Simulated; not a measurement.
**How fast states decay through LuSbTe3**

Wanted: the relaxed cell of LuSbTe3, its band edges and its decay constants. It is built by putting Sb for Bi in the LuBiTe3 structure of space group R3m, with the volume rescaled by atomic radii. The parent structure comes from the Materials Project.

Main program and level: unnamed code; LDA DFT, plane waves, PAW files, in the first sound run; inputs show where later runs differ.

This is a report of a sequence of runs, with most program output left out.

The structure was built from a prototype and need not be the compound's stable phase.

## (1) Starting point

It takes space group R3m (No. 160, trigonal). The conventional cell has a = 4.338 Å, b = 4.338 Å, c = 31.596 Å, α = 90.00°, β = 90.00°, γ = 120.00°. Nearest to Lu lie 6 Te at 2.95 to 3.13 Å. Sb has 6 Te at 3.03 to 3.33 Å nearest. Nearest to Te lie 3 Lu at 3.13 Å and 3 Sb at 3.33 Å. Te has 3 Sb at 3.03 Å nearest. Nearest to Te lie 3 Lu at 2.95 Å. It derives from LuBiTe3. Sb for Bi in the LuBiTe3 structure of space group R3m. Farther neighbours and most contacts between anions are not listed.

## (2) Cell and atoms at rest

The substituted atoms don't fit the parent's cell, so cell and atoms relax together. A small smearing keeps the run stable in case the gap closes on the way.

Input file input.yaml:

```yaml
crystal:
  lattice:
    - [2.1691678, 1.2523696133, 10.5320317085]
    - [-2.1691678, 1.2523696133, 10.5320317085]
    - [0.0, -2.5047392265, 10.5320317085]
  atoms:
    - { symbol: Lu, position: [0.602372, 0.602372, 0.602372] }
    - { symbol: Sb, position: [0.397805, 0.397805, 0.397805] }
    - { symbol: Te, position: [0.995102, 0.995102, 0.995102] }
    - { symbol: Te, position: [0.784998, 0.784998, 0.784998] }
    - { symbol: Te, position: [0.219724, 0.219724, 0.219724] }
kpoints:
  mp_grid: { grid: [6, 6, 6] }
scf:
  occupations: { method: gaussian, width: 0.03 }
hamiltonian:
  xc: lda
output:
  forces: true
  stress: true
relax:
  f_tol: 0.02
  max_steps: 60
  cell: {}
```

Run with:

```
$ dft run input.yaml --threads 2 --pin off --max-ram 4096MiB --backend cpu --events-out ev --progress --plain --runs-dir out
```

Wall time 31 s (2 threads of AMD EPYC 9R45, shared host); peak memory 0.63 GiB.

Step by step:

```csv
step,energy less that of the first step (eV),largest force component (eV/Å),pressure (GPa),volume (Å³)
1,0.0000,0.5776,-4.15,171.67
2,-0.2273,0.4932,1.85,148.78
3,-0.2335,0.3812,0.04,149.42
4,-0.2311,0.5030,0.13,151.19
5,-0.2573,0.1010,0.01,150.66
6,-0.2628,0.0397,-0.03,151.67
7,-0.2629,0.0137,0.01,151.88
8*,-0.2591,0.0139,0.00,151.88
```

Relaxation steps marked * repeat the geometry before them on a plane-wave basis chosen anew for their cell, so energy and pressure can jump there. Relaxation step 4 was tried and not accepted.

The run keeps the 6 symmetry operations that it works with, so distortions that break them were not tested.

```csv
"conventional cell, symmetrised",before,after,change
a (Å),4.338,4.189,-3.4 %
b (Å),4.338,4.189,-3.4 %
c (Å),31.596,29.983,-5.1 %
volume (Å³/atom),34.33,30.38,-11.5 %
```

The atoms that moved most (Å, as changes of fractional coordinates times the final cell):

```csv
atom,dx,dy,dz,length
Te5,0.000,0.000,-0.161,0.161
Te4,0.000,0.000,0.103,0.103
Sb2,0.000,0.000,0.067,0.067
Lu1,0.000,0.000,-0.028,0.028
Te3,0.000,0.000,0.019,0.019
```

Final coordinates:

```xyz
5
Lattice="2.0945 1.2093 9.9945 -2.0945 1.2093 9.9945 0.0000 -2.4185 9.9945" Properties=species:S:1:pos:R:3 pbc="T T T"
Lu    0.0000    0.0000   18.0332
Sb    0.0000    0.0000   11.9944
Te    0.0000    0.0000   29.8554
Te    0.0000    0.0000   23.6403
Te    0.0000    0.0000    6.4268
```

This step gave:

```yaml
free_energy: -41313.8432 eV
fermi_energy: 10.63 eV
pressure: -0.004509 GPa
```

The largest force component on a free atom ends at 0.014 eV/Å.

## (3) Band edges

The energy window and the wavevectors of the next steps follow from the band edges, so these are searched first, off the mesh as well.

Input file input.yaml:

```yaml
crystal:
  lattice:
    - [2.0945009515, 1.2092606882, 9.994459149]
    - [-2.0945009515, 1.2092606882, 9.994459149]
    - [0.0, -2.4185213763, 9.994459149]
  atoms:
    - { symbol: Lu, position: [0.6014411419, 0.6014411419, 0.6014411419] }
    - { symbol: Sb, position: [0.4000362659, 0.4000362659, 0.4000362659] }
    - { symbol: Te, position: [0.9957319294, 0.9957319294, 0.9957319294] }
    - { symbol: Te, position: [0.7884469015, 0.7884469015, 0.7884469015] }
    - { symbol: Te, position: [0.2143447612, 0.2143447612, 0.2143447612] }
kpoints:
  mp_grid: { grid: [6, 6, 6] }
  band_path: { path: [VBM, CBM], npoints: 30 }
scf:
  occupations: { method: fixed }
hamiltonian:
  xc: lda
output:
  eigenvalues: true
  write_potential: true
  write_density: true
  volumetric_format: npy
  elf: true
```

Run time: 17 s. Hardware: 2 threads; peak memory 0.63 GiB.

Numbers from this step:

```yaml
fermi_energy: 10.39 eV
gap_on_the_k_mesh: 0.4805 eV
gap_on_path: 0.4783 eV, by band count; negative where bands overlap
direct_gap_on_path: 0.6872 eV
edge_places_on_path: 0, 2.261 1/A along the path
```

The electronic bands at the labelled points (eV, zero at the Fermi level (highest filled level under fixed occupations); v1 is the highest filled band, c1 the lowest empty one):

```csv
point,v4,v3,v2,v1,c1,c2,c3,c4
VBM,-1.97,-0.49,-0.45,0.00,0.69,0.84,0.91,1.99
halfway,-2.34,-2.11,-1.75,-1.28,1.30,1.73,1.85,2.47
CBM,-2.22,-2.13,-1.23,-0.95,0.48,1.23,1.58,1.68
```

Electrostatic potential energy in the ac plane of the cell as run, not the conventional one, at fractional y = 0.214, with atoms of Te within 0.2 Å of it. With pseudopotentials it is smooth inside the atoms' cores, unlike the true potential.

Ten even steps from '_' (-11 eV) to '@' (15 eV), each cell a mean:
```
@@@@@@@@@@@@@@@@@@@@##++::::++##%%%%%%%%%%**::____::**%%@@
@@@@@@@@@@@@@@@@@@@@@@%%##****##%%%%%%%%%%##++..____..++%%
%%@@@@@@@@@@@@@@@@@@@@@@@@%%%%%%%%%%%%%%##%%##**::____..==
==##%%%%%%%%%%@@@@@@@@@@@@@@@@@@@@@@%%%%########**::______
..++##%%%%%%%%%%%%@@@@@@@@@@@@@@@@@@@@@@%%########**--____
..::++##%%%%######%%%%@@@@@@@@@@@@@@@@@@@@%%##########++::
==--==**%%%%##**++**##%%%%@@@@@@@@@@@@@@@@@@%%%%####%%%%**
%%******##%%##**--::==**%%%%%%@@@@@@@@@@@@@@@@%%%%%%%%%%%%
%%%%%%####%%%%##++..__..==##%%%%%%@@@@@@@@@@@@@@%%%%%%%%%%
%%@@@@%%%%%%%%%%##--______--**%%%%%%@@@@@@@@@@@@@@%%%%%%%%
%%%%@@@@@@@@@@@@%%##--______..++##%%%%@@@@@@@@@@@@%%%%%%%%
%%%%@@@@@@@@@@@@@@%%##--______..++##%%%%@@@@@@@@@@%%######
==**%%@@@@@@@@@@@@@@@@##--________==##%%%%@@@@@@@@@@##++--
__..--##%%@@@@@@@@@@@@@@##==________==##%%@@@@@@@@@@%%**::
__::::::++%%@@@@@@@@@@@@@@%%++..______==##%%@@@@@@@@@@%%==
--::%%##----##@@@@@@@@@@@@@@%%**--..__::++%%%%@@@@@@@@@@##
##::++@@@@**::**@@@@@@@@@@@@@@%%##++--::==**%%@@@@@@@@@@@@
@@##--**@@@@%%--++%%@@@@@@@@@@@@%%%%##++++**##%%@@@@@@@@@@
@@@@##--**@@@@@@--==%%@@@@@@@@@@@@%%%%########%%%%@@@@@@@@
@@@@@@%%--++@@@@@@--==%%@@@@@@@@@@%%%%%%%%%%%%%%%%@@@@@@@@
@@@@@@@@%%====%%@@@@--==%%@@@@@@@@%%######%%%%%%%%@@@@@@@@
@@@@@@@@@@%%++::**@@%%..==%%@@@@@@%%%%**++**##%%%%@@@@@@@@
@@@@@@@@@@@@@@##--::++::..++%%%%@@@@%%##++----++##%%@@@@@@
@@@@@@@@@@@@@@@@%%++::____::##%%%%%%%%%%**--__..==##%%@@@@
```
Columns run along a (10.3 Å; values clipped at the 3rd and 97th percentile), rows up along c (10.3 Å). Atoms in or near the plane, at fractional coordinates: Te at (0.21, 0.21).

ELF in the ac plane of the cell as run, not the conventional one, at fractional y = 0.214, with atoms of Te within 0.2 Å of it. It is the smooth field of the valence electrons, not physical close to the nuclei.

Ten even steps from '_' (0.02) to '@' (0.69), each cell a mean:
```
..______________::**%%%%%%%%@@@@**--..--##@@%%######%%**--
--..__....________..==##@@@@@@@@@@++::..--##@@%%****##%%##
##==............____..::++%%@@@@@@##--..__::**@@%%****##%%
%%##==::::::::............--++##%%##++::____::**%%%%##**##
##%%##==--====--::::::::::....--==++==--..____..++%%%%####
####%%##++==++++====--------::....::::::....____..==%%@@%%
%%%%%%%%**++++++++++++====++==--..____........____..--##@@
%%@@%%%%##**++**++++++++++++**++==::______..::::......::++
==##@@@@%%##++++**++++++++********++::____..--====--::..::
::--**##%%##++==++**++====++****##**++--..__::++####**==::
++--::==++**++----++**++====++****##**++--....==##@@@@@@##
@@##==::::--==--::--++**==----==********++::..::**@@@@@@@@
%%@@%%**--::::::....::++**++----==++****++==::..--##@@@@%%
####%%%%##==::....____..==**++======++++++==--....--%%@@%%
##++++**%%%%++::..______..--**++++==++++++==--::....==%%%%
%%**----++##%%**--..______..--++**++++++++==--::......++%%
@@%%==....--**%%##--..____....--++****++++++==::....__..++
++@@%%==____::++####==......::----==++**++++==--::..____..
..++@@%%==____..++####==::..--==++++++++++++++==::..______
__..==%%%%==..__..++##%%++::::==**####**++++====::....____
______--%%%%**::__..++%%%%++::--**%%%%%%##**++==::....____
________--##@@##==::--**%%%%++::--##@@@@%%%%##**--::..____
__________::**@@%%**++++##@@%%==::==##@@%%%%%%%%##==::____
____________..==%%@@######%%@@##==::==%%@@%%####%%%%++::__
```
Columns run along a (10.3 Å), rows up along c (10.3 Å). Atoms in or near the plane, at fractional coordinates: Te at (0.21, 0.21).

Valence density in the ac plane of the cell as run, not the conventional one, at fractional y = 0.214, with atoms of Te within 0.2 Å of it. It is the smooth field of the valence electrons, not physical close to the nuclei.

Ten steps, logarithmic in the rise over the least value, from '_' (0 e/Å³) to '@' (15 e/Å³), each cell a mean:
```
__________________....::----::::..____....::----==--::..__
______________________..::::::::....____....::--====--::..
..________________________............____....::--====--::
::....________________________........______....::--====--
--::..........________________________________....::----==
----::..............______________________________..::::--
::--::::......::::........__________________________....::
..::::::......::::::::::......__________________________..
................::------::......__________________..______
____..............::--====--::......____________........__
..______________....::==++==--::......__________..........
....________________..--==++++--::......__________..::::::
--::....______________..::==++++==::....__________....::--
------::..______________..::==++==--::....__________..::--
==++++==::..______________..::--====--::....__________..::
--++####++--::..____________....::------::..____________..
::--**%%%%##==::..______________..::::::::....____________
__::==##@@@@%%++::..____________......::::....____________
____::==##@@@@%%++::..__________................__________
______..--**@@@@%%++--..________................__________
________..--++%%@@%%++--..________....::::......__________
__________..::==##%%##==::....____....::::::::....________
______________::--++**++--::....____..::::----::....______
________________..::--====--::....____..::------::::..____
```
Columns run along a (10.3 Å), rows up along c (10.3 Å). Atoms in or near the plane, at fractional coordinates: Te at (0.21, 0.21).

The searched edges give 0.478 eV, against 0.480 eV on the mesh.

(Part 1 of 2 ends here.)

[Logs are printed without paths, hosts, clocks, repeated set-up lines and the standing remarks that a program may print on its own settings, such as how far it seeks lower states.]

[Hosts, paths, dates, database ids (printed as entryN), source tags and the programs' standing remarks are cut or masked in the printed files.]
